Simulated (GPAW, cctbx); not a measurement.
# How far are the atoms of CdTe with Cl on a Te site from free atoms?

Question: by how much does bonding change the X-ray structure factors of CdTe with Cl on a Te site, and what does a routine refinement make of it?

The cell is our own: CdTe with Cl on a Te site, neutral, in a cell of 16 atoms, repeated periodically, so this is a dense ordered array of defects; cell and atoms are relaxed. All numbers below are calculated.

## Step 1: Relax the structure

The density hangs on the geometry, so cell and atoms are relaxed first, with the symmetry held. The cutoff is set higher than for the density because stress converges slowly with plane waves.

Settings: GPAW 26.7.0, PBE, 570 eV, 2×2×2 k-points, Fermi–Dirac width 0.1 eV, spin-polarised, BFGS to 0.04 eV/Å.

```console
$ OMP_NUM_THREADS=1 mpirun -n 4 gpaw python run.py > gpaw.log
```

```text
BFGS:    0      -38.745208        0.112139
BFGS:    1      -38.746272        0.107635
BFGS:    2      -38.758940        0.015541
cell  9.3646 9.3646 9.3646  60.00 60.00 60.00
volume 580.709 A^3, largest force 0.009 eV/A, largest stress 0.03 GPa
```

After 2 steps the volume has changed by -0.4 % and the energy by -0.014 eV; the largest stress left is 0.03 GPa. It took 3.6 min on 4 cores of Arm Neoverse V2 (shared host), peak memory 2.3 GiB.

Shortest distances after relaxation: Cd–Te 2.851 Å, Cd–Cl 2.907 Å, Cd–Cd 4.617 Å, Te–Te 4.664 Å.

Relaxed structure: F-43m (no. 216), a = 13.2436 Å, b = 13.2436 Å, c = 13.2436 Å, α = 90.00°, β = 90.00°, γ = 90.00°.

| atom | mult. | x | y | z |
| --- | --- | --- | --- | --- |
| Te1 | 24 | 1/4 | 3/4 | 0.9990 |
| Te2 | 4 | 1/2 | 0 | 0 |
| Cd1 | 16 | 0.3733 | 0.1267 | 0.6267 |
| Cd2 | 16 | 0.3757 | 0.8757 | 0.8757 |
| Cl1 | 4 | 0 | 0 | 0 |

## Step 2: The all-electron density

X-rays see the whole electron density, so the PAW density is rebuilt with its core regions. Subtracting spherical free atoms from the same code cancels the cores and leaves the deformation density Δρ, the part due to bonding.

Settings: PBE, 450 eV, 3×3×3 k-points, Fermi–Dirac width 0.1 eV, spin-polarised; supercell of 16 atoms.

```console
$ OMP_NUM_THREADS=1 mpirun -n 4 gpaw python run.py > gpaw.log
```

```text
|iter:   1|       0s |  -40.388331 | -0.50 |       |  +0.7662|
|iter:   2|       6s |  -40.036250 | -1.94 | -1.21 |  +0.7300|
|iter:   3|      13s |  -38.693716 | -1.45 | -1.26 |  +0.3386|
...
|iter:   8|      44s |  -38.614006c| -5.90 | -3.51 |  +0.0026|
|iter:   9|      50s |  -38.614024c| -6.69 | -3.83 |  +0.0008|
|iter:  10|      56s |  -38.614024c| -7.53c| -4.44c|  +0.0004|
```

```text
grid (96, 96, 96)  electrons 765.000  moved by bonding 3.161 e
deformation density beyond 0.5 A of the nuclei: max 0.080, min -0.064 e/A^3
```

Deformation density in a plane through the shortest contact of the Cl atom at the origin, in 0.01 e/Å³ (clipped at ±99); x from -1.6 to 4.5 Å, y from 2.4 down to -2.4 Å:

```text
 -4   .   .   0  -3  -2  -1   0   0   0   0   0   0   0   0   0
 -5  -4  -4  -5  -3  -1   0   0   0   0   0   0   0   0   0   0
 -2  -3  -3  -1   0   0   0   0   0  -1  -1  -1   0   0   0   0
 -1   0   1   3   3   2   1   0  -1  -2  -2  -2  -2  -1   0   0
  0   1   3   6   5   3   2   1  -1  -3  -4  -4  -6  -3  -1  -1
  0   1   3   2   .   1   4   3  -1  -5   2   .   1  -5  -2  -1
  0   1   1   .   .   .   6   3  -1  -6   .   .   .  -3  -2  -1
  0   1   2   0   .   0   4   3  -1  -6   2   .   4  -5  -2  -1
  0   1   2   3   1   1   2   1  -1  -3  -6  -6  -5  -1   0   0
  0   0   1   1   1   1   1   0  -1  -1  -1   1   4   4   3   1
  0   0   0   0   0   0   0   0   0   0   2   4   7   6   3   1
  0   0   0   0   0   0   0   0   0   0   1   2   2  -1  -1   1
  0   0   0   0   0   0   0   0   0   0  -1  -1  -2   .   .   0
```

Atoms in or within 0.15 Å of the plane: Cd (2.9, 0.0), Cl (0.0, 0.0) Å. Dots mark points within about 0.45 Å of a nucleus; large values next to them are atomic features.

Along the shortest contact from the Cl atom at the map's origin, Cl–Cd at 2.91 Å, Δρ is +0.01 e/Å³ at the midpoint; the highest value on the line, +0.06, lies at the edge of the range, 0.5 Å from Cd, and is an atomic rather than a bond feature: little piles up between the atoms. At the midpoints of other shortest contacts it is +0.06 (Te–Cd, 2.85 Å) e/Å³. Point values carry grid noise of about 0.01 e/Å³. The moments given at the start die out. The run needed 10 iterations, 78 s.

Voronoi charges that stand out: Cl16 -0.284, Te7 -0.211, Cd8 +0.240, Cd9 +0.240, Cd10 +0.240, Cd12 +0.240 e; medians by element: Te -0.227, Cd +0.232, Cl -0.284 e.

## Step 3: Structure factors

The Fourier components of Δρ, added to those of the free atoms, give the static X-ray structure factors; the Mott–Bethe relation turns them into the Fourier components V of the potential that fast electrons feel.

```text
static structure factors of the conventional cell: F in electrons, V (Mott-Bethe) in volts
   h  k  l      d  |F| table  |F| free   |F| DFT   change   |V| free  |V| DFT  change %
   1  1  1  7.6462   148.315   148.372   148.525    0.153     0.498    0.481     -3.5
   0  2  0  6.6218   144.238   144.310   144.399    0.090     0.473    0.465     -1.6
   0  2  2  4.6823   130.397   130.492   130.536    0.044     0.390    0.388     -0.5
   1  3  1  3.9931   132.064   132.167   132.052   -0.116     0.376    0.379      1.0
   2  2  2  3.8231  1927.742  1928.785  1929.940    1.155     6.773    6.733     -0.6
   0  4  0  3.3109    30.841    30.055    25.080   -4.975     0.407    0.299    -26.5
   1  3  3  3.0383   105.506   105.593   105.240   -0.353     0.252    0.259      2.6
   0  4  2  2.9614   114.180   114.262   113.784   -0.479     0.275    0.284      3.0
   2  4  2  2.7033   121.923   121.983   121.656   -0.327     0.286    0.291      1.6
   3  3  3  2.5487   157.894   157.905   157.895   -0.010     0.387    0.387     -0.1
   1  5  1  2.5487   102.226   102.291   101.960   -0.332     0.228    0.232      1.7
   0  4  4  2.3412  2407.182  2406.341  2404.165   -2.177     7.048    7.072      0.3
   1  5  3  2.2386   126.161   126.166   125.744   -0.422     0.270    0.275      1.5
   2  4  4  2.2073   122.613   122.619   122.352   -0.267     0.259    0.261      1.0
```

The largest X-ray change is -4.97 e on 040, 16.6 % of |F|. For electrons V goes as (Z − F)/g², so a change of F counts against Z − F, which is small at low angle and wherever the atoms' terms cancel: |V| of 040 moves by -26.5 % (0.41 to 0.30 V) against -16.6 % in |F|. The last three rows still change by up to 2.18 e; the table stops while the angles are still low. The tabulated Hartree–Fock atoms differ from the free DFT atoms by up to 1.05 e, so the choice of reference atom matters too.

The weak rows with an odd index exist only through the defect array; among them the largest relative change is on 133, which goes from 105.59 to 105.24 e (-0.3 %).

## Step 4: Refining ordinary atoms against data with bonding

Routine crystallography fits spherical atoms. To see the bias, intensities are simulated from tabulated atoms plus the DFT change ΔF, so that bonding alone can misfit (26564 reflections of the full sphere, merged to the counts below, to 0.45 Å, 0.5 % proportional noise plus counting noise, assumed isotropic U as listed, Δρ smeared by the mean U) and refined with cctbx over different ranges.

```csv
range,data,R1,GooF,U Te1 (true 0.0059),U Te2 (true 0.0059),U Cd1 (true 0.0061),U Cd2 (true 0.0061),largest shift (Å),"Δρ max, min (e/Å³)"
all data,1360,0.0072,0.96,0.0059,0.0059,0.0061,0.0061,0.0000,"0.30, -0.27"
"low resolution, d > 0.84",248,0.0045,0.99,0.0058,0.0059,0.0062,0.0060,0.0007,"0.11, -0.11"
"high order, d < 0.75",1025,0.0090,0.96,0.0059,0.0059,0.0061,0.0061,0.0000,"0.30, -0.24"
"occupancies free, d > 0.7",405,0.0051,0.96,0.0059,0.0060,0.0061,0.0060,0.0002,"0.19, -0.17"
```

With all data GooF is 0.96, so at this noise the bonding hardly shows; the top residual peak lies 0.44 Å from Cd and 2.75 Å from Te. No U is off by more than 3 s.u. at low resolution. With Te1 held at 1 and the scale free, the other occupancies refine to Te2 1.001(0.001), Cd1 0.999(0.001), Cd2 0.996(0.001) and Cl1 1.003(0.005), on sites that are all full: they absorb part of the misfit, and only ratios to the fixed site mean anything.

## Step 5: Answer

Bonding moves 3.16 e in the primitive cell of CdTe with Cl on a Te site and changes the structure factors of the conventional cell in the table above by at most 4.97 e (040, 16.6 %), and among reflections above 2 % of the strongest by up to 0.4 % (042). The bond at the defect, Cl–Cd, has Δρ = +0.01 e/Å³ at its midpoint. With all data GooF is 0.96, so at this noise the bonding hardly shows. Limits: static density, frozen cores, no spin–orbit coupling; a small neutral cell, so defects interact.

[Outputs are excerpts: Python notices, other lines and further rows are left out; steps that failed or that the build refused (PBEsol, TPSS) are not shown.]

[Logs are printed without paths, hosts, clocks, repeated set-up lines and the standing remarks that a program may print on its own settings, such as how far it seeks lower states.]
